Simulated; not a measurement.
Records of electronic-structure calculations.

**A hypothetical structure for KBe2Te2**

Symmetry: I4/mmm, No. 139, tetragonal system. Conventional cell: a = 4.386 Å, b = 4.386 Å, c = 13.622 Å, α = 90.00°, β = 90.00°, γ = 90.00°. Te has 4 Be at 2.54 Å and 4 K at 3.76 Å nearest. Nearest to K lie 8 Te at 3.76 Å. Nearest to Be lie 4 Te at 2.54 Å. Farther neighbours and most contacts between anions are not listed.

```xyz
5
Lattice="-2.1929 2.1929 6.8109 2.1929 -2.1929 6.8109 2.1929 2.1929 -6.8109" Properties=species:S:1:pos:R:3 pbc="T T T"
Te    0.0000    0.0000    4.6805
Te    0.0000    0.0000    8.9413
K     0.0000    0.0000    0.0000
Be    2.1929    0.0000    3.4055
Be    0.0000    2.1929    3.4055
```

| Property | Result |
| --- | --- |
| method | DFT, r2SCAN, plane-wave PAW, files of the set soft_1, scalar-relativistic, no spin, cell and ions relaxed at zero pressure; PAW set soft_1 (and 1 further level or step) |
| program | unnamed code |
| settings of one run | cutoff 500 eV, 10×10×10 k-mesh, Fermi-Dirac occupations, smearing width 0.05 eV, PAW set soft 1 |
| cost | 2 runs, 98 s in all on 4 threads of Arm Neoverse V2, shared host (the runs of this entry) |
| notes | Bands cross the Fermi level, so it is a metal or semimetal at this level. The electron count is odd, which forces that without spin polarisation or a larger cell. Spin-orbit coupling is left out, which can matter for elements this heavy. |
| space group, relaxed | I4/mmm |
| conventional cell | a = 4.386, b = 4.386, c = 13.622 Å; α = 90.0°, β = 90.0°, γ = 90.0° |
| volume per atom | 26.20 Å³ (guess 23.32) |

KBe2Te2 relaxes to I4/mmm with a = 4.386, b = 4.386 and c = 13.622 Å. The guessed volume was 11 % too small.

[Logs are printed without paths, hosts, clocks, repeated set-up lines and the standing remarks that a program may print on its own settings, such as how far it seeks lower states.]

[Hosts, paths, dates, database ids (printed as entryN), source tags and the programs' standing remarks are cut or masked in the printed files.]
